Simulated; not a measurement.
# Lattice dynamics of (AlN)1(ZnO)3 [0001] superlattice, started as wurtzite, part 2 of 2

How does (AlN)1(ZnO)3 [0001] superlattice, started as wurtzite vibrate, and is this structure a minimum?

DFT PBE, scalar-relativistic, plane waves, PAW.

So far. Step 4 (Relaxing to small forces for the phonons): The largest force component left is 0.30 meV/Å and the pressure is 0.000 GPa, within the tolerances set. The cell now holds 12.12 Å³/atom. The relaxed cell has a = 3.268, c = 10.484 Å (conventional setting).

The structure was built from a prototype and need not be the compound's stable phase.

### 5. Modes at Γ

The zone centre is the only wavevector solved here; it holds the modes that light can see, as far as symmetry allows. No field response is asked, since the mesh shows no gap.

input.yaml reads:

```yaml
crystal:
  lattice:
    - [3.2684399826, 0.0, 0.0]
    - [-1.6342199913, 2.8305520557, 0.0]
    - [0.0, 0.0, 10.4840519168]
  atoms:
    - { symbol: Al, position: [0.3333333333, 0.6666666667, 0.0119559431] }
    - { symbol: "N", position: [0.3333333333, 0.6666666667, 0.1816904464] }
    - { symbol: O, position: [0.6666666667, 0.3333333333, 0.4450927966] }
    - { symbol: O, position: [0.3333333333, 0.6666666667, 0.6959494131] }
    - { symbol: O, position: [0.6666666667, 0.3333333333, 0.9484309419] }
    - { symbol: Zn, position: [0.6666666667, 0.3333333333, 0.2404806227] }
    - { symbol: Zn, position: [0.3333333333, 0.6666666667, 0.4890935025] }
    - { symbol: Zn, position: [0.6666666667, 0.3333333333, 0.7373063337] }
kpoints:
  mp_grid: { grid: [12, 12, 4] }
hamiltonian:
  xc: pbe
scf:
  occupations: { method: methfessel_paxton, width: 0.2 }
output:
  eigenvalues: true
phonons:
  method: dfpt
```

Launch:

```sh
> dft run input.yaml --threads 8 --pin off --max-ram 14336MiB --backend cpu --events-out ev --progress --plain --runs-dir out
```

Numbers of over 12 decimals in the logs are rounded to 6 here.

The log of the run:

```text
[...]
Crystal: 8 atoms, lattice volume = 96.993 Å³
Basis set: ecut = 420 eV, 1931 PW (Γ), exchange–correlation on 48×48×144 points (8 copies of the dense FFT grid, shifted against one another)
Bands: 39, of which v1, the nominal top of the filled ones, is band 31 counted from 1 (30 counted from 0)
Symmetry: 6 space group operations
k-points: 164 of 576 (irreducible under 2 space group operations, time reversal used)
[...]
SCF iter   1: F=—  HF=-12583.602097 eV  |F-HF|=—  |Δ(HF+E_count)|=         —  Δρ=6.11e-3  dr2=1.87e-1  ethr=1.77e-3  ⟨swp⟩=5.9  Hψ=26517  notcnv=0
[...]
SCF iter  13: F=-12583.570790 eV  HF=-12583.570790 eV  |F-HF|=1.82e-12  |Δ(HF+E_count)|=  2.18e-11  S|Δr|=    0.00e0  Δρ=8.71e-8  dr2=4.60e-12  ethr=1.00e-12  ⟨swp⟩=10.5  Hψ=38070  notcnv=0
SCF 1 converged in 13 iterations: F = -12583.570790 eV  dr2 = 4.60e-12
[...]
DFPT response loops at Γ: preconditioner auto → Kerker (q_TF=auto, 2.532 Å⁻¹) (partly filled bands, converged f_vac=0.019); β = 1.00, the filter's whole step (`scf.mixing.beta` (0.50) is not read by the response loops under this deck's `scf.mixing.preconditioner`; to damp them name `kerker` or `kerker_dos`, under which they read `scf.mixing.beta`, and type it under 1.00, their step now; both keys bind the ground state too); Broyden in place of MSR1
SCF converged after 13 iterations
[...]
Free energy (F): -12583.570790 eV
[...]
Internal energy: -12583.569341 eV  (E = F + TS)
E sigma→0 (E₀):  -12583.570427 eV
Entropy (-TS):   -0.001449 eV (-0.181 meV/atom)
Fermi energy:    8.657051 eV
Step filling:    the computed levels leave a gap of 0.0000 eV = 0.0 smearing widths at the electron count; against every level under it full and every level over it empty, smearing changes F+E_penalty+E_count by -1.374 meV and its σ→0 estimate by -1.012 meV
[...]
--- Band table (eV; the first three rows and the last of 164) ---
  k-point 0: bands = [... 27 lower, 6.8128, 6.8128, 7.4819, 8.7841, 8.7841, 9.7315, 10.5932, 12.4705, ... 4 higher]
  k-point 1: bands = [... 27 lower, 6.8131, 6.8131, 7.8715, 8.7840, 8.7840, 9.3781, 10.7938, 12.4598, ... 4 higher]
  k-point 2: bands = [... 27 lower, 6.8137, 6.8137, 8.3311, 8.7842, 8.7842, 8.9368, 10.9379, 12.4481, ... 4 higher]
  k-point 163: bands = [... 27 lower, 4.9583, 5.9282, 6.0791, 6.5542, 11.6969, 12.3390, 13.1110, 13.7418, ... 4 higher]
--- Phonons (Γ-DFPT): 16 representative perturbations + reference, on 164 of 576 k-points (Σ response iterations 64) ---
  k mesh reduced under 2 symmetry operations, with k and −k counted as one. Each operation leaves every solved perturbation unchanged. A smaller set is not used because it would not reduce the number of displacements times k-points to solve
  ASR residual: 2.114e-3 → 0.000e0 eV/Å²; symmetrization residual: 1.226e-4 eV/Å²
  ASR residual per site (eV/Å²): 2.11e-3 6.02e-4 4.86e-5 9.83e-5 2.03e-5 4.37e-5 6.79e-5 4.74e-5
  Γ frequencies (cm⁻¹): 0.00 0.00 0.00 71.70 71.70 80.40 80.40 121.23 121.23 144.55 159.99 218.26 299.00 318.63 318.63 391.32 445.85 445.85 458.96 458.96 472.98 472.98 477.81 806.94
  non-analytic LO–TO correction: not included (Born effective charges unavailable; polar crystals: no LO–TO splitting at Γ)
```

The job ended after 2.7 min (8 threads of Intel Xeon Platinum 8175M at 2.50GHz (Skylake/Cascade Lake), shared host; peak memory 2.4 GiB).

Numbers from this step:

```
sum-rule residual before enforcement                    : 0.002114 eV/Å²
point group                                             : 3m
highest optical mode at the zone centre (no LO-TO term) : 806.9 cm⁻¹
lowest optical zone-centre mode                         : 71.7 cm⁻¹
```

Patterns of degenerate modes are one choice out of their space. The modes at Γ (shares of kinetic energy by element, %):

| mode | frequency (cm⁻¹) | symmetry | Al % | N % | O % | Zn % |
| --- | --- | --- | --- | --- | --- | --- |
| 1 | 0.0 | acoustic | 9 | 5 | 17 | 69 |
| 2 | 0.0 | acoustic | 9 | 5 | 17 | 69 |
| 3 | 0.0 | acoustic | 9 | 5 | 17 | 69 |
| 4 | 71.7 | E | 4 | 7 | 10 | 79 |
| 5 | 71.7 | E | 4 | 7 | 10 | 79 |
| 6 | 80.4 | E | 8 | 0 | 19 | 73 |
| 7 | 80.4 | E | 8 | 0 | 19 | 73 |
| 8 | 121.2 | E | 47 | 3 | 22 | 29 |
| 9 | 121.2 | E | 47 | 3 | 22 | 29 |
| 10 | 144.6 | A1 | 9 | 6 | 7 | 78 |
| 11 | 160.0 | A1 | 4 | 1 | 7 | 89 |
| 12 | 218.3 | A1 | 5 | 3 | 56 | 36 |
| 13 | 299.0 | A1 | 24 | 6 | 50 | 20 |
| 14 | 318.6 | E | 32 | 0 | 68 | 0 |
| 15 | 318.6 | E | 32 | 0 | 68 | 0 |
| 16 | 391.3 | A1 | 0 | 0 | 94 | 6 |
| 17 | 445.9 | E | 0 | 78 | 6 | 16 |
| 18 | 445.9 | E | 0 | 78 | 6 | 16 |
| 19 | 459.0 | E | 0 | 7 | 76 | 18 |
| 20 | 459.0 | E | 0 | 7 | 76 | 18 |
| 21 | 473.0 | E | 0 | 0 | 83 | 17 |
| 22 | 473.0 | E | 0 | 0 | 83 | 17 |
| 23 | 477.8 | A1 | 19 | 10 | 70 | 1 |
| 24 | 806.9 | A1 | 30 | 69 | 0 | 0 |

Displacements in mode 5 (71.7 cm⁻¹), the largest set to 1:
```
Al1  0.10 -0.49  0.00
N2   0.18 -0.93  0.00
O3  -0.04  0.18  0.00
O4  -0.18  0.94  0.00
O5   0.07 -0.36  0.00
Zn6  0.20 -1.00  0.00
Zn7 -0.04  0.22  0.00
Zn8 -0.20  1.00  0.00
```

Displacements in mode 22 (473.0 cm⁻¹), the largest set to 1:
```
Al1  0.00  0.01  0.00
N2   0.00  0.07  0.00
O3   0.00 -0.36  0.00
O4   0.00  1.00  0.00
O5   0.00 -0.04  0.00
Zn6  0.00 -0.01  0.00
Zn7  0.00  0.07  0.00
Zn8  0.00 -0.23  0.00
```

Before it was imposed, the acoustic sum rule was missed by 0.0021 eV/Å². Small misses are needed for a sound result but don't prove that mesh and cutoff are converged. The lowest optical mode is real, 71.7 cm⁻¹.

### 6. Another isotope, element N, natural mass 14.007 amu

An isotope changes the mass and not the force constants, so no new electronic calculation is needed; the shifts show which modes move this element.

The same force constants with the mass of N changed from 14.007 to 15.000 u (phonopy, no LO-TO term). Both lists are sorted by frequency; levels can cross, so a row need not hold one and the same mode. Modes under 3 cm⁻¹ are left out. Isotope shifts, by row:

| q | rank | natural mass (cm⁻¹) | changed mass (cm⁻¹) |
| --- | --- | --- | --- |
| 0 0 0 | 4 | 71.7 | 71.52 |
| 0 0 0 | 5 | 71.7 | 71.52 |
| 0 0 0 | 6 | 80.4 | 80.39 |
| 0 0 0 | 7 | 80.4 | 80.39 |
| 0 0 0 | 8 | 121.2 | 121.1 |
| 0 0 0 | 9 | 121.2 | 121.1 |
| 0 0 0 | 10 | 144.6 | 144.2 |
| 0 0 0 | 11 | 160 | 159.9 |
| 0 0 0 | 12 | 218.3 | 218 |
| 0 0 0 | 13 | 299 | 298.4 |
| 0 0 0 | 14 | 318.6 | 318.6 |
| 0 0 0 | 15 | 318.6 | 318.6 |
| 0 0 0 | 16 | 391.3 | 391.3 |
| 0 0 0 | 17 | 445.9 | 433.7 |
| 0 0 0 | 18 | 445.9 | 433.7 |
| 0 0 0 | 19 | 459 | 458.4 |
| 0 0 0 | 20 | 459 | 458.4 |
| 0 0 0 | 21 | 473 | 472.9 |
| 0 0 0 | 22 | 473 | 472.9 |
| 0 0 0 | 23 | 477.8 | 476.2 |
| 0 0 0 | 24 | 806.9 | 788.4 |

A mode of this element alone would shift by -3.37 %. The highest zone-centre frequency without the field goes from 806.9 to 788.4 cm⁻¹ (-2.3 %). The product of the frequency ratios over all optical modes at Γ is 0.907; the product rule, (m/m′)^(3k/2) (M′/M)^(3/2) with k = 1 such atoms and M the mass of the cell, gives 0.907.

### 7. Isotope substitution, element O, natural mass 15.999 amu

The same for O, from 16.00 to 18.00 u.

A mode of this element alone would shift by -5.72 %. The highest zone-centre frequency without the field goes from 806.9 to 806.7 cm⁻¹ (-0.0 %). The product of the frequency ratios over all optical modes at Γ is 0.607; the product rule, (m/m′)^(3k/2) (M′/M)^(3/2) with k = 3 such atoms and M the mass of the cell, gives 0.607.

### 8. Isotope substitution, element Zn, natural mass 65.38 amu

The same for Zn, from 65.38 to 67.92 u.

The same force constants with the mass of Zn changed from 65.380 to 67.925 u (phonopy, no LO-TO term). Both lists are sorted by frequency; levels can cross, so a row need not hold one and the same mode. Modes under 3 cm⁻¹ are left out. Isotope shifts, by row:

| q | rank | natural mass (cm⁻¹) | changed mass (cm⁻¹) |
| --- | --- | --- | --- |
| 0 0 0 | 4 | 71.7 | 70.62 |
| 0 0 0 | 5 | 71.7 | 70.62 |
| 0 0 0 | 6 | 80.4 | 79.28 |
| 0 0 0 | 7 | 80.4 | 79.28 |
| 0 0 0 | 8 | 121.2 | 120.6 |
| 0 0 0 | 9 | 121.2 | 120.6 |
| 0 0 0 | 10 | 144.6 | 142.4 |
| 0 0 0 | 11 | 160 | 157.3 |
| 0 0 0 | 12 | 218.3 | 216.8 |
| 0 0 0 | 13 | 299 | 297.9 |
| 0 0 0 | 14 | 318.6 | 318.6 |
| 0 0 0 | 15 | 318.6 | 318.6 |
| 0 0 0 | 16 | 391.3 | 390.9 |
| 0 0 0 | 17 | 445.9 | 444.5 |
| 0 0 0 | 18 | 445.9 | 444.5 |
| 0 0 0 | 19 | 459 | 457.4 |
| 0 0 0 | 20 | 459 | 457.4 |
| 0 0 0 | 21 | 473 | 471.5 |
| 0 0 0 | 22 | 473 | 471.5 |
| 0 0 0 | 23 | 477.8 | 477.7 |
| 0 0 0 | 24 | 806.9 | 806.9 |

A mode of this element alone would shift by -1.89 %. The highest zone-centre frequency without the field goes from 806.9 to 806.9 cm⁻¹ (-0.0 %). The product of the frequency ratios over all optical modes at Γ is 0.876; the product rule, (m/m′)^(3k/2) (M′/M)^(3/2) with k = 3 such atoms and M the mass of the cell, gives 0.876.

### 9. Summary of results

| Item | Value |
| --- | --- |
| space group after relaxation (within 0.01 Å) | P3m1 |
| volume per atom | 12.1 Å³ |
| electronic character | no gap on this mesh |
| highest optical mode at the zone centre (no LO-TO term) | 807 cm⁻¹ |
| lowest optical zone-centre mode | 71.7 cm⁻¹ |
| imaginary modes at Γ (the only wavevector solved) | none |

What this shows: The structure is stable against zone-centre distortions, since no mode there is imaginary; other wavevectors were not solved, so zone-boundary instabilities are untested. The optical modes at Γ span 72 to 807 cm⁻¹. No dispersion was computed. The highest mode in this list at Γ, 806.9 cm⁻¹, has its largest share on N (69 % of the kinetic energy). With no gap, or one that is small against the smearing, the frequencies hang on the k mesh and the smearing, most of all near Kohn anomalies. A semilocal functional can close a gap that the real compound would have, so the metallic treatment may be an artefact of the level. The starting cell was built on a prototype and not taken from a measurement, so the phase need not exist. These are harmonic frequencies at zero temperature: anharmonic shifts, linewidths and thermal expansion are left out.

[Logs are printed without paths, hosts, clocks, repeated set-up lines and the standing remarks that a program may print on its own settings, such as how far it seeks lower states.]

[Hosts, paths, dates, database ids (printed as entryN), source tags and the programs' standing remarks are cut or masked in the printed files.]
